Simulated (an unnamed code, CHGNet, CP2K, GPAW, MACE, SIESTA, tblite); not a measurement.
## Random start for liquid PbCl2 at 800 K (105 atoms): runs against a plane-wave reference

Density of this cell: 4.91 g/cm³. The cell holds 105 atoms: 35 Pb and 70 Cl. Cell: a = 14.874 Å, b = 14.874 Å, c = 14.874 Å, α = 90.0°, β = 90.0°, γ = 90.0°. 105 atoms (35 Pb, 70 Cl) packed at random in a cube at 4.91 g/cm³ and pushed apart as soft spheres, cations and anions kept from their own kind; a start for melting by ab initio MD, not an equilibrated structure. The density is the measured one of the melt at 800 K (4.912 g/cm³). Then every atom was moved at random, 0.03 Å r.m.s. a Cartesian component.

Geometry: as built.

The reference, a calculation:

```
method                 : Kohn-Sham DFT, PBE, PAW, plane waves (unnamed code); cutoff 420 eV, Γ point, fermi-dirac smearing of 0.05 eV; PAW set soft_2
r.m.s. force component : 1.322 eV/Å
longest force          : 5.191 eV/Å
pressure               : 7.239 GPa
SCF cycles             : 23
time                   : 2.5 min on 4 threads of Arm Neoverse V1, shared host
CPU time               : 9.7 min
```

**Question.** The same geometry is run in other programs. How far does each lie from the reference?
- GPAW PBE, LCAO sz(dzp), h 0.2 Å (GPAW 26.7.0; 1 thread)
- CHGNet 0.3.0 potential (CHGNet 0.3.0; 1 thread)
- tblite GFN1-xTB (tblite 0.8.0; 1 thread)
- SIESTA PBE, DZP, shift 0.01 Ry, mesh 300 Ry (SIESTA 5.4.2; 2 MPI ranks)
- GPAW PBE, LCAO dzp, h 0.2 Å (GPAW 26.7.0; 1 thread)
- CHGNet r2SCAN potential (CHGNet r2SCAN; 1 thread)
- GPAW LDA, LCAO dzp, h 0.2 Å (GPAW 26.7.0; 1 thread)
- GPAW PBE, LCAO dzp, h 0.15 Å (GPAW 26.7.0; 1 thread)
- CP2K PBE, DZVP-UZH, 350/50 Ry, diagonalisation (CP2K 2026.2; 4 MPI ranks)
- MACE MP-0b2 small potential (MACE MP-0b2 small; 1 thread)

Differences are against the plane-wave reference, forces as r.m.s. over components; share is that over the reference's r.m.s. force, slope the least-squares factor from reference forces to these. Total energies of different programs have different zeros and aren't compared.

| run | Δ force, r.m.s. (meV/Å) | share (%) | slope | Δ pressure (GPa) | cores | CPU time | memory (GiB) |
| --- | --- | --- | --- | --- | --- | --- | --- |
| reference | - | - | - | - | 4 | 9.7 min | 4.7 |
| GPAW PBE, LCAO sz(dzp), h 0.2 Å (coarse) | 656 | 49.7 | 1.370 | - | 1 | - | - |
| CHGNet 0.3.0 potential | 377 | 28.5 | 0.803 | -0.391 | 1 | - | - |
| tblite GFN1-xTB | 340 | 25.7 | 0.929 | -4.02 | 1 | - | - |
| SIESTA PBE, DZP, shift 0.01 Ry, mesh 300 Ry | 232 | 17.6 | 1.134 | -0.661 | 2 | - | - |
| GPAW PBE, LCAO dzp, h 0.2 Å | 186 | 14.1 | 1.113 | - | 1 | - | - |
| CHGNet r2SCAN potential | 550 | 41.6 | 0.618 | -3.04 | 1 | - | - |
| GPAW LDA, LCAO dzp, h 0.2 Å | 79.6 | 6.02 | 1.009 | - | 1 | - | - |
| GPAW PBE, LCAO dzp, h 0.15 Å | 186 | 14.1 | 1.113 | - | 1 | - | - |
| CP2K PBE, DZVP-UZH, 350/50 Ry, diagonalisation | 141 | 10.7 | 1.087 | 0.937 | 4 | - | - |
| MACE MP-0b2 small potential | 322 | 24.3 | 0.835 | -1.12 | 1 | - | - |

Rows marked coarse were listed beforehand as settings not expected to be converged; some can still land near the reference.

CPU time is summed over cores on a shared host, where runs went side by side, so it is rough.

The PBE runs in local orbitals, coarse settings apart, differ by 11 % (CP2K PBE, DZVP-UZH, 350/50 Ry, diagonalisation) to 18 % (SIESTA PBE, DZP, shift 0.01 Ry, mesh 300 Ry); basis, grid and potentials can all enter. Tight binding differs by 26 % (tblite GFN1-xTB); it is another model, with fitted parameters of its own, and the xTB methods hold dispersion. Machine-learned potentials differ by 24 % (MACE MP-0b2 small potential) to 42 % (CHGNet r2SCAN potential); they were trained on other programs' data, some at another functional. Among those trained on PBE data the slope goes as low as 0.80, which softening far from their training structures can give, though the reference's k-sampling is untested too. Rows with another functional or a dispersion term differ by 6.0 % (GPAW LDA, LCAO dzp, h 0.2 Å), which mixes the change of model with differences of basis and potentials. Periodic xTB results under one method name differ between programs and library versions. Machine-learned potentials mimic data converged in k, so the reference's own k-point error enters their differences. The electronic-structure runs sample only Γ, in a cell whose shortest periodic width is 15 Å, which is coarse for a cell with partly filled levels.

[Logs are printed without paths, hosts, clocks, repeated set-up lines and the standing remarks that a program may print on its own settings, such as how far it seeks lower states.]

[Hosts, paths, dates, database ids (printed as entryN), source tags and the programs' standing remarks are cut or masked in the printed files.]
